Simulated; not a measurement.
**h-BN/fluorographene heterobilayer (74 atoms): taking the cell apart**

Aim: the interaction energy between the two parts of h-BN/fluorographene heterobilayer (74 atoms) and its distance dependence.

Main program and level: unnamed code; Kohn-Sham DFT, LDA, PAW (set soft_2), plane waves.

## 1. The starting structure

The cell holds 74 atoms: 13 B, 13 N, 24 C and 24 F. Its edges and angles: a = 9.018 Å, b = 9.017 Å, c = 22.150 Å, α = 90.0°, β = 90.0°, γ = 120.0°. It derives from BN and CF. 13 cells of h-BN (a = 2.504 Å, strained -0.12 %) and 12 cells of fluorographene (a = 2.6 Å, +0.12 %) on one hexagonal cell, twist 16.10 deg; facing planes 2.91 Å apart; 16 Å of vacuum; displaced by a Gaussian of 0.01 Å. Regions: layer 1, 26 atoms (13 B and 13 N); layer 2, 48 atoms (24 C and 24 F). Vacuum lies along c.

Coordinates:

```xyz
74
Lattice="9.0175 0.0000 0.0000 -4.5088 7.8094 0.0000 0.0000 0.0000 22.1500" Properties=species:S:1:pos:R:3
B    -1.7264    7.0219    7.9935
N    -1.4198    5.6125    7.9902
B     0.0140    5.2055    8.0026
N     0.3513    3.8010    8.0012
B     0.6877    7.6233    8.0128
N     1.0332    6.2006    7.9944
B     1.0456    0.9866    8.0024
N    -3.1204    7.4186    8.0041
B     1.7223    3.4029    7.9795
N     2.0807    1.9952    8.0008
B     2.4368    5.8153    8.0024
N     2.7842    4.4143    7.9948
B     7.6230    0.4107    7.9942
N     3.4631    6.7980    8.0046
B     3.4659    1.6047    8.0230
N     3.8130    0.2068    8.0043
B     4.1657    4.0121    7.9979
N     4.5060    2.6079    8.0048
B     4.8525    6.4110    8.0021
N     5.2096    5.0007    8.0046
B     5.8966    2.2043    8.0004
N     6.2306    0.8113    8.0119
B    -2.4200    4.6039    7.9700
N     6.9414    3.2024    7.9973
B    -0.7067    2.7996    8.0092
N    -0.3440    1.4060    7.9899
C     2.3181    4.0251   12.2868
C     3.0628    2.7067   12.7642
F     2.3201    3.9979   10.9016
F     3.0692    2.7173   14.1315
C     2.3177    6.6042   12.2859
C     3.0718    5.3108   12.7575
F     2.3148    6.6166   10.9056
F     3.0597    5.3153   14.1476
C     4.5581    0.1013   12.2753
C     0.7990    6.5936   12.7803
F     4.5835    0.1075   10.9160
F     0.8179    6.6252   14.1547
C     4.5571    2.7263   12.2851
C     5.3131    1.4004   12.7697
F     4.5755    2.7002   10.9131
F     5.3373    1.4240   14.1430
C     4.5629    5.3063   12.2950
C     5.3178    4.0124   12.7810
F     4.5693    5.3226   10.9040
F     5.3192    4.0234   14.1514
C     6.8166    1.4108   12.2802
C     7.5565    0.1189   12.7639
F     6.8276    1.4172   10.8989
F     7.5772    0.1125   14.1550
C    -2.1805    4.0120   12.2826
C    -1.4550    2.6992   12.7812
F    -2.1845    4.0108   10.9115
F    -1.4482    2.7037   14.1465
C    -2.1990    6.6107   12.2952
C    -1.4242    5.2926   12.7564
F    -2.1915    6.6083   10.9173
F    -1.4438    5.2977   14.1474
C     0.0681    0.1091   12.2857
C    -3.7067    6.6085   12.7595
F     0.0764    0.1218   10.9069
F    -3.6861    6.6096   14.1364
C     0.0656    2.7027   12.2636
C     0.8164    1.4019   12.7850
F     0.0683    2.7210   10.9080
F     0.8161    1.4023   14.1616
C     0.0500    5.3180   12.2857
C     0.8296    4.0171   12.7925
F     0.0480    5.2932   10.9100
F     0.8286    4.0208   14.1328
C     2.3226    1.4305   12.3034
C     3.0738    0.1084   12.7770
F     2.3234    1.3994   10.9175
F     3.0778    0.1003   14.1450
```

## 2. Single point at the start

A single point comes first, to see the forces before anything moves.

input.yaml

```yaml
crystal:
  lattice:
    - [9.0175, 0.0, 0.0]
    - [-4.50875, 7.80938, 0.0]
    - [0.0, 0.0, 22.15]
  atoms:
    - { symbol: B, position: [0.25813, 0.89916, 0.36088] }
    - { symbol: "N", position: [0.2019, 0.71869, 0.36073] }
    - { symbol: B, position: [0.33484, 0.66657, 0.36129] }
    - { symbol: "N", position: [0.28232, 0.48672, 0.36123] }
    - { symbol: B, position: [0.56435, 0.97617, 0.36175] }
    - { symbol: "N", position: [0.51158, 0.794, 0.36092] }
    - { symbol: B, position: [0.17912, 0.12633, 0.36128] }
    - { symbol: "N", position: [0.12894, 0.94996, 0.36136] }
    - { symbol: B, position: [0.40887, 0.43575, 0.36025] }
    - { symbol: "N", position: [0.35849, 0.25549, 0.36121] }
    - { symbol: B, position: [0.64255, 0.74465, 0.36128] }
    - { symbol: "N", position: [0.59138, 0.56526, 0.36094] }
    - { symbol: B, position: [0.87165, 0.05259, 0.36091] }
    - { symbol: "N", position: [0.81929, 0.87049, 0.36138] }
    - { symbol: B, position: [0.4871, 0.20549, 0.36221] }
    - { symbol: "N", position: [0.43609, 0.02648, 0.36137] }
    - { symbol: B, position: [0.71884, 0.51376, 0.36108] }
    - { symbol: "N", position: [0.66667, 0.33395, 0.36139] }
    - { symbol: B, position: [0.94859, 0.82093, 0.36127] }
    - { symbol: "N", position: [0.8979, 0.64035, 0.36138] }
    - { symbol: B, position: [0.79504, 0.28226, 0.36119] }
    - { symbol: "N", position: [0.74289, 0.10389, 0.36171] }
    - { symbol: B, position: [0.0264, 0.58953, 0.35982] }
    - { symbol: "N", position: [0.97481, 0.41007, 0.36105] }
    - { symbol: B, position: [0.10088, 0.35849, 0.36159] }
    - { symbol: "N", position: [0.05187, 0.18004, 0.36072] }
    - { symbol: C, position: [0.51478, 0.51542, 0.55471] }
    - { symbol: C, position: [0.51295, 0.3466, 0.57626] }
    - { symbol: F, position: [0.51325, 0.51193, 0.49217] }
    - { symbol: F, position: [0.51433, 0.34795, 0.63799] }
    - { symbol: C, position: [0.67986, 0.84567, 0.55467] }
    - { symbol: C, position: [0.68067, 0.68005, 0.57596] }
    - { symbol: F, position: [0.68033, 0.84726, 0.49235] }
    - { symbol: F, position: [0.67962, 0.68063, 0.63872] }
    - { symbol: C, position: [0.51196, 0.01297, 0.55419] }
    - { symbol: C, position: [0.51076, 0.84432, 0.57699] }
    - { symbol: F, position: [0.51517, 0.01376, 0.49282] }
    - { symbol: F, position: [0.51489, 0.84837, 0.63904] }
    - { symbol: C, position: [0.67992, 0.34911, 0.55463] }
    - { symbol: C, position: [0.67886, 0.17932, 0.57651] }
    - { symbol: F, position: [0.68028, 0.34576, 0.49269] }
    - { symbol: F, position: [0.68305, 0.18234, 0.63851] }
    - { symbol: C, position: [0.84575, 0.67948, 0.55508] }
    - { symbol: C, position: [0.84662, 0.51379, 0.57702] }
    - { symbol: F, position: [0.84749, 0.68156, 0.49228] }
    - { symbol: F, position: [0.84747, 0.5152, 0.63889] }
    - { symbol: C, position: [0.84626, 0.18065, 0.55441] }
    - { symbol: C, position: [0.84559, 0.01522, 0.57625] }
    - { symbol: F, position: [0.84789, 0.18147, 0.49205] }
    - { symbol: F, position: [0.84748, 0.01441, 0.63905] }
    - { symbol: C, position: [0.01506, 0.51374, 0.55452] }
    - { symbol: C, position: [0.01147, 0.34564, 0.57703] }
    - { symbol: F, position: [0.01454, 0.51359, 0.49262] }
    - { symbol: F, position: [0.01251, 0.34621, 0.63867] }
    - { symbol: C, position: [0.1794, 0.84651, 0.55509] }
    - { symbol: C, position: [0.18092, 0.67772, 0.57591] }
    - { symbol: F, position: [0.18007, 0.8462, 0.49288] }
    - { symbol: F, position: [0.17908, 0.67838, 0.63871] }
    - { symbol: C, position: [0.01454, 0.01397, 0.55466] }
    - { symbol: C, position: [0.01206, 0.84623, 0.57605] }
    - { symbol: F, position: [0.01627, 0.0156, 0.49241] }
    - { symbol: F, position: [0.01441, 0.84637, 0.63821] }
    - { symbol: C, position: [0.18032, 0.34609, 0.55366] }
    - { symbol: C, position: [0.18029, 0.17951, 0.5772] }
    - { symbol: F, position: [0.18179, 0.34843, 0.49246] }
    - { symbol: F, position: [0.18029, 0.17957, 0.63935] }
    - { symbol: C, position: [0.34604, 0.68098, 0.55466] }
    - { symbol: C, position: [0.3492, 0.5144, 0.57754] }
    - { symbol: F, position: [0.34422, 0.6778, 0.49255] }
    - { symbol: F, position: [0.34932, 0.51487, 0.63805] }
    - { symbol: C, position: [0.34916, 0.18318, 0.55546] }
    - { symbol: C, position: [0.34781, 0.01388, 0.57684] }
    - { symbol: F, position: [0.34726, 0.1792, 0.49289] }
    - { symbol: F, position: [0.34773, 0.01284, 0.6386] }
kpoints:
  mp_grid: { grid: [3, 3, 1] }
hamiltonian:
  xc: lda
scf:
  occupations: { method: fermi_dirac, width: 0.05 }
output:
  forces: true
```

Command:

```
> dft run input.yaml --threads 4 --pin off --max-ram 15872MiB --backend cpu --events-out ev --progress --plain --runs-dir out
```

Numbers of over 12 decimals in the logs are rounded to 6 here.

Log:

```text
Engine: dft, aarch64-unknown-linux-gnu
Pseudopotentials: kind: paw
Pseudopotential: B, paw, valence charge 3, recommended cutoff 420 eV (normal), B.paw
Pseudopotential: N, paw, valence charge 5, recommended cutoff 420 eV (normal), N.paw
Pseudopotential: C, paw, valence charge 4, recommended cutoff 420 eV (normal), C.paw
Pseudopotential: F, paw, valence charge 7, recommended cutoff 420 eV (normal), F.paw
[... 3 lines on functional and potentials left out ...]
Crystal: 74 atoms, lattice volume = 1559.827 Å³
Basis set: ecut = 420 eV, 30387 PW (Γ)
Bands: 258, of which v1, the nominal top of the filled ones, is band 184 counted from 1 (183 counted from 0)
Symmetry: 1 space group operations
Space group: P1 (ITA 1), of the structure as read, at distance tolerance 1.2e-4 Å
k-points: 5 of 9 (time reversal used)
[... 13 lines on functional and potentials left out ...]
Initial density: superposition of atomic densities (neutral atoms: chi_scale 0, normalization atom), corrected by the library's trained network
Initial wavefunctions: pseudopotential atomic-orbital guess
Functional: x = slater, c = lda
SCF iter   1: F=—  HF=-31698.931783 eV  |F-HF|=—  |Δ(HF+E_count)|=         —  Δρ=8.89e-3  dr2=1.04e0  ethr=1.77e-3  ⟨swp⟩=8.0  Hψ=6277  notcnv=0  defer=291
preconditioner: auto → Resta (q_TF=auto, 2.145 Å⁻¹)  ε∞=2.1  [insulator: Δε(μ)=1.884 eV  Ē_g=16.934 eV  σ=0.050 eV  W_gap=1.00  n_scr=236 (ndim 8)  ℏωp=18.0 eV  f_vac=0.589  D(μ)=0.00/eV (n_scr^D=0)  ε∞_Penn≈2.1  vacuum switching on, ρ_ref=2.1e-2 e/Å³]
SCF iter   2: F=—  HF=-31698.629552 eV  |F-HF|=—  |Δ(HF+E_count)|=   3.02e-1  Δρ=3.25e-3  dr2=1.75e-1  ethr=2.84e-4  ⟨swp⟩=2.8  Hψ=2224  notcnv=0  defer=330
SCF iter   3: F=—  HF=-31698.581050 eV  |F-HF|=—  |Δ(HF+E_count)|=   4.85e-2  Δρ=1.62e-3  dr2=4.43e-2  ethr=4.77e-5  ⟨swp⟩=2.0  Hψ=1668  notcnv=0  defer=105
automatic band count: iteration 3 solves 213 bands in place of 258: the levels show a gap, and the empty bands left out lie too high to hold charge; the band table lists the bands solved (type scf.n_extra_bands for more)
SCF iter   4: F=—  HF=-31698.565708 eV  |F-HF|=—  |Δ(HF+E_count)|=   1.53e-2  Δρ=6.21e-4  dr2=5.62e-3  ethr=1.20e-5  ⟨swp⟩=2.0  Hψ=1902  notcnv=0  defer=105
SCF iter   5: F=—  HF=-31698.564371 eV  |F-HF|=—  |Δ(HF+E_count)|=   1.34e-3  Δρ=2.20e-4  dr2=6.53e-4  ethr=1.53e-6  ⟨swp⟩=2.0  Hψ=1796  notcnv=0  defer=105
SCF iter   6: F=—  HF=-31698.564252 eV  |F-HF|=—  |Δ(HF+E_count)|=   1.19e-4  Δρ=5.76e-5  dr2=4.30e-5  ethr=1.78e-7  ⟨swp⟩=2.0  Hψ=1760  notcnv=0  defer=105
SCF iter   7: F=—  HF=-31698.564900 eV  |F-HF|=—  |Δ(HF+E_count)|=   6.49e-4  Δρ=2.23e-5  dr2=5.59e-6  ethr=1.17e-8  ⟨swp⟩=2.2  Hψ=1756  notcnv=0  defer=105
SCF iter   8: F=—  HF=-31698.564901 eV  |F-HF|=—  |Δ(HF+E_count)|=   5.74e-7  Δρ=4.60e-6  dr2=1.95e-7  ethr=1.52e-9  ⟨swp⟩=2.0  Hψ=1806  notcnv=0  defer=105
SCF iter   9: F=-31698.564901 eV  HF=-31698.564901 eV  |F-HF|=5.16e-9  |Δ(HF+E_count)|=   6.09e-8  Δρ=1.75e-6  dr2=2.51e-8  ethr=2.72e-11  ⟨swp⟩=4.2  Hψ=3814  notcnv=0
SCF 1 converged in 9 iterations: F = -31698.564901 eV  dr2 = 2.51e-8
  greatest PAW one-centre occupation: 0.930 electrons in one spin orbital (limit 2), on the F atom at site 40 (counted from 0), in its partial waves of l = 0
SCF converged after 9 iterations
Free energy (F): -31698.564901 eV
Harris-Foulkes:  -31698.564901 eV  (|F-HF|=5.16e-9)
Internal energy: -31698.564882 eV  (E = F + TS)
E sigma→0 (E₀):  -31698.564892 eV
Entropy (-TS):   -0.000019 eV (-0.000 meV/atom)
Fermi energy:    -0.681856 eV
--- Per-component energies (eV) ---
  E_band       = -4241.521925
  E_kinetic    = 9429.315328
  E_local      = -280193.628857  (includes V_loc(G=0)·N_el)
  E_nonlocal   = 3249.976602
  E_hartree    = 135325.812559
  E_xc         = -4172.928704
  E_vxc        = -5287.524261  (∫ρ·V_xc dr)
  E_paw        = -9182.939849  (= ΣΔE_a)
  E_vpaw       = -2091.327617  (= ΣTr[D̂ρ^β])
  E_aug_tail   = 0.049767  (compensation charges beyond the density's cutoff)
  E_ewald      = 113839.915832
  E_core_change = 5.862440  (= ΣΔE_core)
  E_smearing   = -0.000019  (= −TS)
  E_closure    = -0.000000  (closes the sum)
  Σ components = -31698.564901   (vs F -31698.564901, Δ=0.00e0)
--- Forces (eV/Å), atoms counted from 1 ---
  atom   1  B     -0.61214808    -0.43259148     0.08446775
  atom   2  N      1.98200554     0.04422697    -0.07814272
  atom   3  B     -1.27564279    -0.02439044    -0.12901669
  atom   4  N     -0.59290087     0.10528029    -0.02544317
  atom   5  B      0.03434554    -0.70318682    -0.13651972
  atom   6  N      0.47522900     0.85071316     0.12611964
  atom   7  B     -0.26687822     0.84728352    -0.05374130
  atom   8  N     -0.02955386    -0.67182672    -0.05157688
  atom   9  B      0.90647006    -0.00498066     0.28023294
  atom  10  N     -0.13594259     0.31680701    -0.00179512
  atom  11  B     -0.63768938    -0.57345579    -0.06120741
  atom  12  N     -0.59823008    -0.37216007    -0.07994432
  atom  13  B      0.19655948    -0.39249481     0.12635295
  atom  14  N      0.28961930     1.13379583    -0.03940470
[...]
atom  73  F     -0.04368732     0.14717205     1.05202072
  atom  74  F      0.10673374     0.02688856    -0.63497202
  max |Σ_I F_I| component: 1.27e-2 eV/Å
```

The job ended after 64 s (4 threads of Arm Neoverse V1, shared host; peak memory 6.6 GiB).

The r.m.s. force at the start is 0.50 eV/Å.

## 3. Relaxation

The atoms are relaxed in the fixed cell, aiming at the force tolerance of the input.

input.yaml

```yaml
crystal:
  lattice:
    - [9.0175, 0.0, 0.0]
    - [-4.50875, 7.80938, 0.0]
    - [0.0, 0.0, 22.15]
  atoms:
    [... the 74 atom lines of step 2 ...]
kpoints:
  mp_grid: { grid: [3, 3, 1] }
hamiltonian:
  xc: lda
scf:
  occupations: { method: fermi_dirac, width: 0.05 }
output:
  forces: true
relax:
  f_tol: 0.05
  max_steps: 120
```

Log:

```text
[...]
Crystal: 74 atoms, lattice volume = 1559.827 Å³
Basis set: ecut = 420 eV, 30387 PW (Γ)
Bands: 258, of which v1, the nominal top of the filled ones, is band 184 counted from 1 (183 counted from 0)
Symmetry: 1 space group operations
[...]
k-points: 5 of 9 (time reversal used)
[...]
SCF iter   1: F=—  HF=-31698.931775 eV  |F-HF|=—  |Δ(HF+E_count)|=         —  Δρ=8.89e-3  dr2=1.04e0  ethr=1.77e-3  ⟨swp⟩=8.0  Hψ=6277  notcnv=0  defer=291
[...]
SCF iter   7: F=-31698.564899 eV  HF=-31698.564900 eV  |F-HF|=1.66e-6  |Δ(HF+E_count)|=   1.71e-5  Δρ=2.26e-5  dr2=5.71e-6  ethr=1.21e-8  ⟨swp⟩=4.0  Hψ=3778  notcnv=0
SCF 1 converged in 7 iterations: F = -31698.564899 eV  dr2 = 5.71e-6
[...]
relax step   1: F+E_penalty+E_count = -31698.56489852 eV  Δ(F+E_penalty+E_count) = +0.000e0 eV  max|allowed force component| = 1.982e0 eV/Å  Δτ_max = 0.0000 Å  (7 SCF iters, dr2 threshold 6.25e-5 eV, accepted)
[...]
relax step   2: F+E_penalty+E_count = -31698.97171840 eV  Δ(F+E_penalty+E_count) = -4.068e-1 eV  max|allowed force component| = 1.051e0 eV/Å  Δτ_max = 0.0629 Å  (6 SCF iters, dr2 threshold 1.00e-4 eV, accepted)
[...]
relax step   3: F+E_penalty+E_count = -31699.10737991 eV  Δ(F+E_penalty+E_count) = -1.357e-1 eV  max|allowed force component| = 8.458e-2 eV/Å  Δτ_max = 0.0422 Å  (6 SCF iters, dr2 threshold 6.91e-5 eV, accepted)
[...]
relax step   4: F+E_penalty+E_count = -31699.10993644 eV  Δ(F+E_penalty+E_count) = -2.557e-3 eV  max|allowed force component| = 1.699e-2 eV/Å  Δτ_max = 0.0139 Å  (7 SCF iters, accepted)
SCF converged after 7 iterations
Free energy (F): -31699.109936 eV
[...]
Internal energy: -31699.109935 eV  (E = F + TS)
E sigma→0 (E₀):  -31699.109936 eV
Entropy (-TS):   -0.000001 eV (-0.000 meV/atom)
Fermi energy:    -0.552696 eV
[...]
--- Forces (eV/Å), atoms counted from 1 ---
  atom   1  B     -0.00069247    -0.00076925    -0.00108233
  atom   2  N     -0.00024345     0.00051859    -0.00343147
  atom   3  B     -0.00033731     0.00005269    -0.00190402
  atom   4  N      0.00048711    -0.00050183    -0.00290595
  atom   5  B      0.00057708    -0.00008653    -0.00087733
  atom   6  N      0.00043990     0.00013037    -0.00346553
  atom   7  B     -0.00130781    -0.00020520    -0.00066783
  atom   8  N     -0.00004055    -0.00023499    -0.00339479
  atom   9  B     -0.00062097    -0.00007810    -0.00120391
  atom  10  N      0.00025279     0.00058070    -0.00171648
  atom  11  B      0.00021514     0.00061267    -0.00051800
  atom  12  N      0.00099788     0.00010213    -0.00224794
  atom  13  B      0.00049604    -0.00021647    -0.00060155
  atom  14  N      0.00008050     0.00047869    -0.00330684
[...]
atom  73  F     -0.00081218    -0.00060847     0.00029909
  atom  74  F     -0.00054950     0.00025448    -0.00185622
  max |Σ_I F_I| component: 2.46e-3 eV/Å
--- Relaxed structure (4 steps of the walk, 4 accepted, 0 SCFs on fresh bases) ---
  F+E_penalty+E_count = -31699.10993644 eV   max|allowed force component| = 1.699e-2 eV/Å
  atoms:
    - { symbol: B, position: [0.256426, 0.897730, 0.360933] }
    - { symbol: N, position: [0.205125, 0.718227, 0.360948] }
    - { symbol: B, position: [0.333323, 0.666937, 0.360932] }
    - { symbol: N, position: [0.282039, 0.487458, 0.360930] }
[...]
- { symbol: F, position: [0.347022, 0.013552, 0.637875] }
```

Wall time 3.5 min (4 threads); peak memory 6.6 GiB; 14 min of CPU time.

The relaxation converged after 4 steps, 0.545 eV below its start, with a largest force component of 0.017 eV/Å.

(Part 1 of 3 ends here.)

[Logs are printed without paths, hosts, clocks, repeated set-up lines and the standing remarks that a program may print on its own settings, such as how far it seeks lower states.]

[Hosts, paths, dates, database ids (printed as entryN), source tags and the programs' standing remarks are cut or masked in the printed files.]
